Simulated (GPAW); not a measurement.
# S K-edge XANES of a VS2 monolayer, part 2 of 3

Aim: the polarisation-dependent near-edge structure of a VS2 monolayer.

GPAW 26.7.0; X-ray absorption from dipole matrix elements to empty bands, plane-wave PAW PBE.

So far. Step 3 (Ground state of the crystal): The mesh shows no gap, so the system is treated as a metal and the core electron is put at the Fermi level (neutral cell).

### 5. Spectrum with XCH, S atom 8

The holes are 8.4 Å apart. In GPAW the data set carries the hole's charge, so charge=0 means a charged cell and charge=-1 a neutral one. The excited electron is kept in the cell, where it fills the lowest empty states and screens the hole. After the field has converged, empty bands are computed with the density fixed and the dipole matrix elements are summed.

The absorber has 3 V at 2.36 Å (pyramidal).

The input, xas.py:

```python
import numpy as np
from ase import Atoms
from ase.parallel import parprint, paropen
from gpaw import GPAW, PW, FermiDirac, Mixer, MixerDif, setup_paths
from gpaw.test import gen
setup_paths.insert(0, '.')
gen('S', name='fch1s', xcname='PBE', corehole=(1, 0, 1), write_xml=True)
from gpaw.mpi import world
world.barrier()

atoms = Atoms('V7S14',
    cell=[[-7.925, 2.74530053, 0],
     [1.585, -8.23590159, 0],
     [0, 0, 12.57]],
    scaled_positions=[[0, 0, 0.5],
     [0.4285714, 0.1428571, 0.5],
     [0.8571429, 0.2857143, 0.5],
     [0.2857143, 0.4285714, 0.5],
     [0.7142857, 0.5714286, 0.5],
     [0.1428571, 0.7142857, 0.5],
     [0.5714286, 0.8571429, 0.5],
     [0.7619048, 0.8095238, 0.6181384],
     [0.1904762, 0.952381, 0.6181384],
     [0.6190476, 0.0952381, 0.6181384],
     [0.047619, 0.2380952, 0.6181384],
     [0.4761905, 0.3809524, 0.6181384],
     [0.9047619, 0.5238095, 0.6181384],
     [0.3333333, 0.6666667, 0.6181384],
     [0.7619048, 0.8095238, 0.3818616],
     [0.1904762, 0.952381, 0.3818616],
     [0.6190476, 0.0952381, 0.3818616],
     [0.047619, 0.2380952, 0.3818616],
     [0.4761905, 0.3809524, 0.3818616],
     [0.9047619, 0.5238095, 0.3818616],
     [0.3333333, 0.6666667, 0.3818616]],
    pbc=True)
atoms.calc = calc = GPAW(legacy_gpaw=True, mode=PW(400, force_complex_dtype=True), xc='PBE', setups={7: 'fch1s'},
    kpts={'size': (2, 2, 1), 'gamma': True}, occupations=FermiDirac(0.1),
    charge=-1, mixer=Mixer(0.05, 8, 50), maxiter=150,
    convergence={'density': 0.0001, 'eigenstates': 1e-6}, txt='scf.txt')
energy = atoms.get_potential_energy() + calc.get_reference_energy()
ef = calc.get_fermi_level()
out = dict(energy=energy, fermi=ef, forces=atoms.get_forces().tolist())
parprint(f'all-electron energy {energy:.4f} eV, Fermi level {ef:.4f} eV')
ev = np.array([[calc.get_eigenvalues(k, s) for k in range(len(calc.get_ibz_k_points()))] for s in range(calc.get_number_of_spins())])
out['homo'], out['lumo'], out['counts'] = ev[ev < ef].max(), ev[ev > ef].min(), sorted(set((ev < ef).sum((0, 2)).tolist()))
out['filled'] = (ev[:, 0] < ef).sum(1).tolist()

from ase.units import Ha
from gpaw.xas import dipole_matrix_elements
nb = int(calc.get_number_of_electrons() / 2) + 249
top, nb = nb, nb + 8 + nb // 12
nscf = calc.fixed_density(kpts={'size': (3, 3, 1), 'gamma': True}, nbands=nb,
    convergence={'bands': top, 'eigenstates': 5e-3}, maxiter=60, txt='nscf.txt')
cell = atoms.cell.array
ops = [cell.T @ U.T @ np.linalg.inv(cell.T) for U in nscf.wfs.kd.symmetry.op_scc]
E = np.arange(-6, 28, 0.1)
fwhm = np.interp(E, [4, 25], [0.9, 3.5])
Y, X, zero, highest = 0, 0, 1e9, 1e9
for spin in range(nscf.get_number_of_spins()):
    wfs = nscf.wfs
    mine = wfs.bd.get_slice()  # this rank's bands
    A = dipole_matrix_elements(wfs.setups[7])
    eps = np.zeros((wfs.kd.nibzkpts, nb))
    d = np.zeros((3, A.shape[1], wfs.kd.nibzkpts, nb), complex)
    for kpt in wfs.kpt_u:
        if kpt.s == spin and 7 in kpt.P_ani:
            eps[kpt.k, mine] = kpt.eps_n * Ha
            d[:, :, kpt.k, mine] = (kpt.weight * wfs.nspins / 2) ** 0.5 * np.inner(A, kpt.P_ani[7])
    world.sum(eps)
    world.sum(d)
    T = np.einsum('amkn,bmkn->abkn', d, d.conj()).real
    T = sum(np.einsum('ai,ijkn,bj->abkn', R, T, R) for R in ops) / len(ops)
    empty = eps > ef
    zero, highest = min(zero, eps[empty].min()), min(highest, eps[:, top - 1].min())
    lines = [(eps, T, empty)] if spin == 0 else lines + [(eps, T, empty)]
for eps, T, empty in lines:
    f = np.einsum('aakn->akn', T).reshape(3, -1)
    x = eps.ravel() - zero
    w = np.interp(x, E, fwhm) / 2.35482
    g = np.exp(-0.5 * ((E[:, None] - x) / w) ** 2) / (w * (2 * np.pi) ** 0.5)
    Y = Y + (f * empty.ravel()) @ g.T
    X = X + (f * ~empty.ravel()) @ g.T
out.update(E=E.round(2).tolist(), xas=Y.tolist(), xes=X.tolist(), zero=zero, valid=highest - zero, nk=len(eps), nb=nb)
for i in range(0, len(E), 10):
    parprint(f'{E[i]:7.2f}', *(f'{v:10.3e}' for v in Y[:, i]))
import json
with paropen('out.json', 'w') as f:
    json.dump(out, f)
```

The run is started by

```console
$ OMP_NUM_THREADS=1 mpirun -n 4 gpaw python xas.py
```

Numbers of over 12 decimals in the logs are rounded to 6 here.

Output:

```text
Input parameters:
  charge: -1
  convergence: {density: 0.0001,
                eigenstates: 1e-06}
  kpts: {gamma: True,
         size: (2, 2, 1)}
  maxiter: 150
  mixer: {backend: pulay,
          beta: 0.05,
          method: separate,
          nmaxold: 8,
          weight: 50}
  mode: {ecut: 400.0,
         force_complex_dtype: True,
         name: pw}
  occupations: {fixmagmom: False,
                name: fermi-dirac,
                width: 0.1}
  setups: {7: fch1s}
  xc: PBE

Initialize ...

[... PAW data sets ...]

Reference energy: -330256.001671  # eV

Spin-paired calculation

[... convergence settings ...]
Symmetries present (total): 1
  [... symmetry matrices ...]

4 k-points: 2 x 2 x 1 Monkhorst-Pack grid + [1/4,1/4,0.000000]
4 k-points in the irreducible part of the Brillouin zone
       k-points in crystal coordinates                weights
   0:     0.00000000    0.00000000    0.00000000          1/4
   1:     0.00000000    0.50000000    0.00000000          1/4
   2:     0.50000000    0.00000000    0.00000000          1/4
   3:     0.50000000    0.50000000    0.00000000          1/4

Wave functions: Plane wave expansion
  Cutoff energy: 400.000 eV
  Number of coefficients (min, max): 13907, 13962
  Pulay-stress correction: 0.000000 eV/Ang^3 (de/decut=0.000000)
  Using FFTW library
  Wavefunction extrapolation:
    Improved wavefunction reuse through dual PAW basis

Occupation numbers: Fermi-Dirac:
  width: 0.1000  # eV

Eigensolver
   Davidson(niter=2)

Densities:
  Coarse grid: 40*40*60 grid
  Fine grid: 80*80*120 grid
  Total Charge: 0.000000

Density mixing:
  Method: separate
  Backend: pulay
  Linear mixing parameter: 0.05
  old densities: 8
  Width of damping distribution: 1.1
  Damping of long wavelength oscillations: 50

[... Hamiltonian set-up ...]
Number of atoms: 21
Number of atomic orbitals: 147
Number of bands in calculation: 110
Number of valence electrons: 176
Bands to converge: occupied

... initialized

Initializing position-dependent things.

Density initialized from atomic densities
Creating initial wave functions:
  110 bands from LCAO basis set

                S

           SV     S V     SV
             S      S
              V S     V
                      S
           S    V S     V S
             S      S

                      S

Atomic positions and initial magnetic moments

Positions:
   0 V      0.000000    0.000000    6.285000    ( 0.0000,  0.0000,  0.0000)
   1 V     -3.170000    0.000000    6.285000    ( 0.0000,  0.0000,  0.0000)
   2 V     -6.340000    0.000000    6.285000    ( 0.0000,  0.0000,  0.0000)
   3 V     -1.585000   -2.745300    6.285000    ( 0.0000,  0.0000,  0.0000)
   4 V     -4.755000   -2.745301    6.285000    ( 0.0000,  0.0000,  0.0000)
   5 V      0.000000   -5.490601    6.285000    ( 0.0000,  0.0000,  0.0000)
   6 V     -3.170000   -5.490601    6.285000    ( 0.0000,  0.0000,  0.0000)
[...]
18 S     -3.170000   -1.830200    4.800000    ( 0.0000,  0.0000,  0.0000)
  19 S     -6.340000   -1.830200    4.800000    ( 0.0000,  0.0000,  0.0000)
  20 S     -1.585000   -4.575501    4.800000    ( 0.0000,  0.0000,  0.0000)

Unit cell:
           periodic     x           y           z      points  spacing
  1. axis:    yes   -7.925000    2.745301    0.000000    40     0.1816
  2. axis:    yes    1.585000   -8.235902    0.000000    40     0.1816
  3. axis:    yes    0.000000    0.000000   12.570000    60     0.2095

  Lengths:   8.387032   8.387032  12.570000
  Angles:   90.000000  90.000000 120.000000

Effective grid spacing dv^(1/3) = 0.1998

iter:   1  -157.408208
iter:   2  -152.629722   -0.27  -1.15
iter:   3  -150.295783   -0.76  -1.24
iter:   4  -147.885138   -0.84  -1.31
iter:   5  -147.274675   -1.32  -1.42
iter:   6  -147.004846   -1.53  -1.51
iter:   7  -147.219545   -1.65  -1.65
iter:   8  -147.101096   -1.75  -1.77
iter:   9  -147.026844   -2.42  -2.00
iter:  10  -147.059586c  -2.62  -2.33
iter:  11  -146.996250c  -2.70  -2.27
iter:  12  -147.005314c  -2.90  -2.71
iter:  13  -146.999068c  -3.59  -2.71
iter:  14  -146.996302c  -3.69  -2.84
iter:  15  -146.995344c  -4.07  -2.96
iter:  16  -146.995711c  -4.58  -3.24
iter:  17  -146.996669c  -4.34  -3.39
iter:  18  -146.995326c  -4.76  -3.27
iter:  19  -146.995011c  -4.82  -3.64
iter:  20  -146.995212c  -5.76  -3.69
iter:  21  -146.995207c  -6.30c -3.83
iter:  22  -146.995109c  -5.67  -3.95
iter:  23  -146.995233c  -6.04c -4.07c

Converged after 23 iterations.

Dipole moment: (18.111690, -21.234414, 0.070302) |e|*Ang

Energy contributions relative to reference atoms: (reference = -330256.001671)

Kinetic:        +78.133338
Potential:      -96.990783
External:        +0.000000
XC:            -129.236739
Entropy (-ST):   -0.498889
Local:           +1.348397
SIC:             +0.000000
--------------------------
Free energy:   -147.244677
Extrapolated:  -146.995233

Showing only first 2 kpts
 Kpt  Band  Eigenvalues  Occupancy
  0    86     -0.25155    1.70419
  0    87     -0.25155    1.70419
  0    88     -0.24434    1.68555
  0    89     -0.21525    1.60059

  1    86     -0.33325    1.85756
  1    87      0.03746    0.48500
  1    88      0.04894    0.44407
[...]
Fermi level: -0.07644

No gap
No difference between direct/indirect transitions

Forces in eV/Ang:
  0 V    -0.45207   -0.26342   -0.38853
  1 V     0.00001    0.00004    0.06170
  2 V     0.03571    0.05838   -0.01940
  3 V    -0.06826    0.00181   -0.01936
  4 V    -0.00210    0.52317   -0.38848
  5 V     0.03270   -0.06006   -0.01937
  6 V     0.45410   -0.25996   -0.38843
[...]
18 S    -0.08698   -0.01744    0.02542
 19 S     0.08039   -0.02094    0.00348
 20 S    -0.05817   -0.05931    0.00347
Scalar-relativistic atomic PBE calculation for S (Sulfur, Z=16)
Core hole in 1s state (1s occupation: 1.0)
450 radial gridpoints.
|------------------------------------------------|
|------------------------------------------------|
[... the atom generator's iteration count ...]

Energy contributions:
-------------------------
Kinetic:     +308.185547
XC:           -20.950884
Potential:   -594.586668
-------------------------
Total:       -307.352006

state      eigenvalue         ekin         rmax
-----------------------------------------------
1s^1.0 :   -94.934283   126.064227        0.062
2s^2.0 :    -9.388817    20.721762        0.372
2p^6.0 :    -7.534702    20.423216        0.303
3s^2.0 :    -1.143740     3.483173        1.293
3p^4.0 :    -0.718992     2.793039        1.390
-----------------------------------------------
(units: Bohr and Hartree)

Generating PAW setup
Kinetic energy of the core from tauc = 290.824512
Cutoffs:
rc(s)=1.840
rc(p)=1.850
rc(d)=1.700
rc(vbar)=1.720
rc(comp)=1.430
rc(nct)=1.850

Kinetic energy of the core states: 290.047046
Charge: 1.0
Core electrons: 9.0
Valence electrons: 6.0
Pseudo-core charge: 0.024184
Shape function alpha=4.890
Pseudo-electron charge 6.375793
state    eigenvalue         norm
--------------------------------
3s(2) :    -1.143740     1.241181
*s    :    -0.143740
3p(4) :    -0.718992     0.967312
*p    :     0.281008
*d    :     0.000000
--------------------------------

Diagonalizing with gridspacing h=0.050

state   all-electron     PAW
-------------------------------
3s:      -1.143740    -1.144551
3p:      -0.718992    -0.719674
*d:                   -0.150764
*f:                   -0.016520
-------------------------------
all-electron energy -330402.9969 eV, Fermi level -0.0764 eV
[...]
25.00  2.130e-06  2.143e-06  2.000e-06
  26.00  1.824e-06  1.866e-06  1.815e-06
  27.00  1.450e-06  1.530e-06  1.447e-06
```

Run time: 5.2 min. Hardware: 4 MPI ranks of Arm Neoverse V1, shared host; peak memory 0.73 GiB.

The S K spectrum, S atom 8, excited-electron core hole (neutral cell) (energy from the lowest empty level; intensity scaled to a mean of 1 over the first 20 eV):

```csv
E (eV),isotropic,ε ∥ x,ε ∥ z
-2.0,0.00,0.00,0.00
-1.4,0.00,0.00,0.00
-0.8,0.01,0.02,0.01
-0.2,0.13,0.16,0.07
0.4,0.17,0.19,0.13
1.0,0.78,1.05,0.24
1.6,3.06,3.81,1.57
2.2,2.55,2.85,1.93
2.8,1.53,1.54,1.52
3.4,1.14,0.98,1.47
4.0,0.24,0.18,0.35
4.6,0.01,0.01,0.02
5.2,0.05,0.03,0.09
5.8,0.21,0.11,0.41
6.4,0.42,0.16,0.94
7.0,0.59,0.24,1.30
7.6,0.84,0.54,1.45
8.2,1.05,0.92,1.32
8.8,1.11,1.19,0.96
9.4,1.08,1.31,0.64
10.0,1.07,1.29,0.62
10.6,1.17,1.32,0.88
11.2,1.36,1.46,1.15
11.8,1.46,1.57,1.25
12.4,1.39,1.46,1.26
13.0,1.24,1.21,1.30
13.6,1.13,1.02,1.35
14.2,1.05,0.94,1.28
14.8,0.99,0.93,1.12
15.4,0.93,0.92,0.96
16.0,0.88,0.89,0.86
16.6,0.84,0.85,0.82
17.2,0.83,0.84,0.82
17.8,0.85,0.85,0.87
18.4,0.91,0.89,0.96
19.0,0.99,0.96,1.05
19.6,1.09,1.07,1.14
20.2,1.21,1.21,1.20
20.8,1.30,1.34,1.23
21.4,1.35,1.42,1.21
22.0,1.33,1.43,1.14
22.6,1.27,1.37,1.06
```

Main maxima below 22 eV (height): 1.8 eV (3.26), 11.8 eV (1.46) and 21.5 eV (1.35). A K edge sees empty p states; the first features are S p mixed into the empty d states of the V neighbours, and the broad ones above probably into the cations' higher empty bands.

The total-energy difference is 2481.88 eV. One term is added: -16.94 eV, since the hole is spin-paired here and a spin-polarised one costs that much less in the free atom (computed apart). The photon energy is then 2464.94 eV. The functional leaves an error of a few eV in such absolute values.

### 6. Cell without a hole, the energy reference

The absorbing element, whose data set is made anew, changes for the next run, so it gets a reference energy of its own.

The input, scf.py:

```python
import numpy as np
from ase import Atoms
from ase.parallel import parprint, paropen
from gpaw import GPAW, PW, FermiDirac, Mixer, MixerDif, setup_paths
from gpaw.test import gen
setup_paths.insert(0, '.')
gen('V', name='nch1s', xcname='PBE', corehole=(1, 0, 0), write_xml=True)
from gpaw.mpi import world
world.barrier()

atoms = Atoms('V7S14',
    cell=[[-7.925, 2.74530053, 0],
     [1.585, -8.23590159, 0],
     [0, 0, 12.57]],
    scaled_positions=[[0, 0, 0.5],
     [0.4285714, 0.1428571, 0.5],
     [0.8571429, 0.2857143, 0.5],
     [0.2857143, 0.4285714, 0.5],
     [0.7142857, 0.5714286, 0.5],
     [0.1428571, 0.7142857, 0.5],
     [0.5714286, 0.8571429, 0.5],
     [0.7619048, 0.8095238, 0.6181384],
     [0.1904762, 0.952381, 0.6181384],
     [0.6190476, 0.0952381, 0.6181384],
     [0.047619, 0.2380952, 0.6181384],
     [0.4761905, 0.3809524, 0.6181384],
     [0.9047619, 0.5238095, 0.6181384],
     [0.3333333, 0.6666667, 0.6181384],
     [0.7619048, 0.8095238, 0.3818616],
     [0.1904762, 0.952381, 0.3818616],
     [0.6190476, 0.0952381, 0.3818616],
     [0.047619, 0.2380952, 0.3818616],
     [0.4761905, 0.3809524, 0.3818616],
     [0.9047619, 0.5238095, 0.3818616],
     [0.3333333, 0.6666667, 0.3818616]],
    pbc=True)
atoms.calc = calc = GPAW(legacy_gpaw=True, mode=PW(400, force_complex_dtype=True), xc='PBE', setups={0: 'nch1s'},
    kpts={'size': (2, 2, 1), 'gamma': True}, occupations=FermiDirac(0.1),
    charge=0, mixer=Mixer(0.05, 8, 50), maxiter=150,
    convergence={'density': 0.0001, 'eigenstates': 1e-6}, txt='scf.txt')
energy = atoms.get_potential_energy() + calc.get_reference_energy()
ef = calc.get_fermi_level()
out = dict(energy=energy, fermi=ef, forces=atoms.get_forces().tolist())
parprint(f'all-electron energy {energy:.4f} eV, Fermi level {ef:.4f} eV')
ev = np.array([[calc.get_eigenvalues(k, s) for k in range(len(calc.get_ibz_k_points()))] for s in range(calc.get_number_of_spins())])
out['homo'], out['lumo'], out['counts'] = ev[ev < ef].max(), ev[ev > ef].min(), sorted(set((ev < ef).sum((0, 2)).tolist()))
out['filled'] = (ev[:, 0] < ef).sum(1).tolist()
import json
with paropen('out.json', 'w') as f:
    json.dump(out, f)
```

The run is started by

```console
$ OMP_NUM_THREADS=1 mpirun -n 4 gpaw python scf.py
```

Output:

```text
Input parameters:
  convergence: {density: 0.0001,
                eigenstates: 1e-06}
  kpts: {gamma: True,
         size: (2, 2, 1)}
  maxiter: 150
  mixer: {backend: pulay,
          beta: 0.05,
          method: separate,
          nmaxold: 8,
          weight: 50}
  mode: {ecut: 400.0,
         force_complex_dtype: True,
         name: pw}
  occupations: {fixmagmom: False,
                name: fermi-dirac,
[...]
4s(2) :    -0.172778     1.004028
3p(6) :    -1.618558     0.168453
4p(0) :    -0.053074     0.990430
3d(3) :    -0.189773     0.438318
*d    :     0.810227
--------------------------------

Diagonalizing with gridspacing h=0.050

state   all-electron     PAW
-------------------------------
3s:      -2.580628    -2.580982
3p:      -1.618558    -1.619440
3d:      -0.189773    -0.190347
*f:                    0.065664
-------------------------------
all-electron energy -332884.8766 eV, Fermi level -0.1781 eV
[key lines of the parts left out:]
Converged after 18 iterations.
Dipole moment: (18.281638, -21.109817, 0.000000) |e|*Ang
Free energy:   -134.979772
Fermi level: -0.17806
```

Run time: 40 s. Hardware: 4 MPI ranks; peak memory 0.35 GiB; 2.7 min of CPU time.

Reference energy: -332884.877 eV with the cores included.

(Part 2 of 3 ends here.)

[Banner, clock and machine lines of the logs are left out without a mark of their own.]

[Logs are printed without paths, hosts, clocks, repeated set-up lines and the standing remarks that a program may print on its own settings, such as how far it seeks lower states.]

[Hosts, paths, dates, database ids (printed as entryN), source tags and the programs' standing remarks are cut or masked in the printed files.]

[Lists of maxima count a maximum above −3 eV only where it reaches 4 % of the highest in the window and stands out from its surroundings by 2 % of it (1.5 % where it reaches 55 %); shoulders and weaker maxima are passed over, and of the rest the first, up to two pre-edge ones and the few strongest are named.]
